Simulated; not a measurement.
```cif
data_re22ru5
_symmetry_space_group_name_H-M 'P 1'
_symmetry_Int_Tables_number 1
_cell_length_a 2.7608
_cell_length_b 2.7608
_cell_length_c 76.8080
_cell_angle_alpha 90.000
_cell_angle_beta 90.000
_cell_angle_gamma 120.000
_cell_volume 507.00
loop_
_atom_site_label
_atom_site_type_symbol
_atom_site_fract_x
_atom_site_fract_y
_atom_site_fract_z
_atom_site_occupancy
Re1 Re 0.33333 0.66667 0.09114 1
Re2 Re 0.66667 0.33333 0.12016 1
Re3 Re 0.33333 0.66667 0.14918 1
Re4 Re 0.66667 0.33333 0.17820 1
Re5 Re 0.33333 0.66667 0.20722 1
Re6 Re 0.66667 0.33333 0.23624 1
Re7 Re 0.33333 0.66667 0.26527 1
Re8 Re 0.66667 0.33333 0.29429 1
Re9 Re 0.33333 0.66667 0.32331 1
Re10 Re 0.66667 0.33333 0.35233 1
Re11 Re 0.33333 0.66667 0.38135 1
Ru12 Ru 0.66667 0.33333 0.44645 1
Ru13 Ru 0.33333 0.66667 0.47323 1
Ru14 Ru 0.66667 0.33333 0.50000 1
Ru15 Ru 0.33333 0.66667 0.52677 1
Ru16 Ru 0.66667 0.33333 0.55355 1
Re17 Re 0.33333 0.66667 0.61865 1
Re18 Re 0.66667 0.33333 0.64767 1
Re19 Re 0.33333 0.66667 0.67669 1
Re20 Re 0.66667 0.33333 0.70571 1
Re21 Re 0.33333 0.66667 0.73473 1
Re22 Re 0.66667 0.33333 0.76376 1
Re23 Re 0.33333 0.66667 0.79278 1
Re24 Re 0.66667 0.33333 0.82180 1
Re25 Re 0.33333 0.66667 0.85082 1
Re26 Re 0.66667 0.33333 0.87984 1
Re27 Re 0.33333 0.66667 0.90886 1
_calc_subject 'Re(0001) / 5.0 Å / 5 layers Ru(0001) / 5.0 Å / Re(0001) under bias'
_calc_method 'plane-wave DFT, PBE, PAW files; density and current solved under bias between two reservoirs (Landauer), atoms on ideal sites; PAW set soft_1'
_calc_program 'unnamed code'
_calc_settings_of_one_run 'cutoff 420 eV, 8×8×1 k-mesh, Fermi-Dirac occupations, smearing width 0.1 eV, lead face Re(0001), film Ru(0001), film layers 5, gap left 5 Å, gap right 5 Å, PAW set soft 1'
_calc_cost '2 runs, 26 min in all on 4 threads of Arm Neoverse V1, shared host (the runs of this entry)'
_calc_notes 'On every other k-point the current without the probe differs by up to 29 % (at 0.5 V), so the mesh isn’t converged. Spin-orbit coupling is left out, which matters for Re.'
_calc_conductance_at_0_v_with_the_probe '5.4e13 S/m²'
_calc_current_density_at_0p5_v_with_the_probe '2.45e13 A/m²'
_calc_voltage_drop_at_0p5_v_with_the_probe '0.471 V'
```

[Logs are printed without paths, hosts, clocks, repeated set-up lines and the standing remarks that a program may print on its own settings, such as how far it seeks lower states.]

[Hosts, paths, dates, database ids (printed as entryN), source tags and the programs' standing remarks are cut or masked in the printed files.]
